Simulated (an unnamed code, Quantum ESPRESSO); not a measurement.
# AlP(110), H on both faces: the gap along the path at a withheld member of a series

**Set-up.** Quantum ESPRESSO 7.5, PBE, GBRV ultrasoft. All atoms relax in a periodic cell with 16 Å of vacuum in the starting cell; runs with a sawtooth field of 0 and 0.1 V/Å and a dipole correction follow on the relaxed atoms, and bands along a path. Fermi-Dirac smearing of 0.002 Ry. The slabs take the lattice constants of the bulk relaxed by the same program. The series steps the number of layers.

| number of layers | gap along the path (eV) |
| --- | --- |
| 3 layers | 2.519 |
| 4 layers | 2.333 |
| 5 layers | 2.063 |
| 6 layers | 2.057 |
| 7 layers | 1.892 |
| 8 layers | 1.914 |
| 9 layers | 1.810 |

One more run was made and is withheld. What is the gap along the path at 11 layers?

**Worked estimate.** The rows at 8 layers and 9 layers give a slope of (1.810 − (1.914))/(9 − (8)) = −0.104, so a straight line gives 1.602 eV. A parabola through these and the row at 7 layers gives 1.224 eV.

**The withheld run.** 1.761 eV. The line misses by −0.159 and the parabola by −0.537 eV. The line does better here.

Caveats: Semilocal gaps are too small; no spin-orbit coupling; every broken bond is capped, which crowds large atoms; the ions are held in the field.

Wall times in the study that this comes from, which may hold more runs than are used here (PBE, 10 to 26 atoms), all on 4 MPI ranks of Arm Neoverse V1, shared host:

| program | run | k-mesh | cutoff | runs | wall time |
| --- | --- | --- | --- | --- | --- |
| Quantum ESPRESSO's pw.x | relaxation of atoms | 4×4×1 | 40 Ry | 8 | 3.7 to 38 min each |
| Quantum ESPRESSO's pw.x | SCF | 4×4×1 | 40 Ry | 16 | 22 s to 3.8 min each |
| Quantum ESPRESSO's pp.x | post-processing | – | – | 16 | 1.2 to 1.5 s each |
| Quantum ESPRESSO's pw.x | bands at fixed density | – | 40 Ry | 8 | 1.9 to 15 min each |

Each time is that of one step. Some steps read the files of earlier runs, which need not all be listed here.
